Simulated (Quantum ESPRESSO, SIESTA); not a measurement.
# fcc Pt: electronic free energy of the static lattice less the lowest against volume, fitted and tested on a withheld row

System: fcc Pt, 1 Pt in the cell, space group Fm-3m.

Method: Kohn-Sham DFT, PBEsol, GBRV 1.5 ultrasoft pseudopotentials, plane waves (Quantum ESPRESSO 7.5). Settings shared by all rows: setting pp gbrv-pbesol-1.5, setting xc PBEsol, setting ecut 45, setting ecutrho 270, setting stress on, setting alpha 0.3, setting mix plain, setting width 0.1, setting sym 1, setting ε 1.00e-8, setting k (13, 13, 13), 13×13×13 k-mesh.

Each row is one run; the cell is scaled evenly and the fractional positions agree within 0.0002.

The table, with one value held back (times on 2 MPI ranks of Arm Neoverse N1, shared host):

```csv
volume (Å³/atom),electronic free energy of the static lattice less the lowest (meV/atom),time
14.391,?,7.1 s
14.704,6.4,7.2 s
15.017,0.0,7.2 s
15.33,5.3,7.2 s
15.643,21.0,7.3 s
15.956,45.6,8 s
16.268,78.0,8.1 s
16.581,117.3,8.2 s
16.894,162.4,8.2 s
```

What electronic free energy of the static lattice less the lowest should the row at volume = 14.391 Å³/atom hold? Fit a suitable law to the other rows.

**Law.** Energy against volume follows the Birch–Murnaghan form, which is a polynomial in the Eulerian strain: third order, a cubic in t = (V/15.643)^(−2/3) − 1. In symbols, E = c0 + c1 t + c2 t² + c3 t³, with electronic free energy of the static lattice less the lowest in meV/atom.

**Fit.** Least squares on 8 rows gives c0 = 20.987, c1 = -1526.63, c2 = 27120.5 and c3 = 21476.5.

```csv
volume (Å³/atom),t,computed,fit,computed − fit
14.704,0.042133,6.4,6.42,-0.02
15.017,0.027601,0.0,-0.04,0.04
15.33,0.013566,5.3,5.32,-0.02
15.643,0,21.0,20.99,0.01
15.956,-0.013121,45.6,45.64,-0.04
16.268,-0.02578,78.0,78.00,0.00
16.581,-0.038079,117.3,117.26,0.04
16.894,-0.049997,162.4,162.42,-0.02
```

The slope vanishes at t = 0.02726, so the minimum lies at V = 15.643 × (1 + t)^(−3/2) = 15.02 Å³/atom. There B = V d²E/dV² = (4/9)(1 + t)² (d²E/dt²) / V = 289 GPa.

**Prediction.** At volume = 14.391 Å³/atom, t = 0.057189, so the law predicts 26.40 meV/atom. The computed value is 26.2 meV/atom, 0.20 below the prediction. The row lies beyond the fitted rows, so this is an extrapolation. The miss is 7.2 times the rms residual of the fit, 0.03.

[Logs are printed without paths, hosts, clocks, repeated set-up lines and the standing remarks that a program may print on its own settings, such as how far it seeks lower states.]

[Hosts, paths, dates, database ids (printed as entryN), source tags and the programs' standing remarks are cut or masked in the printed files.]
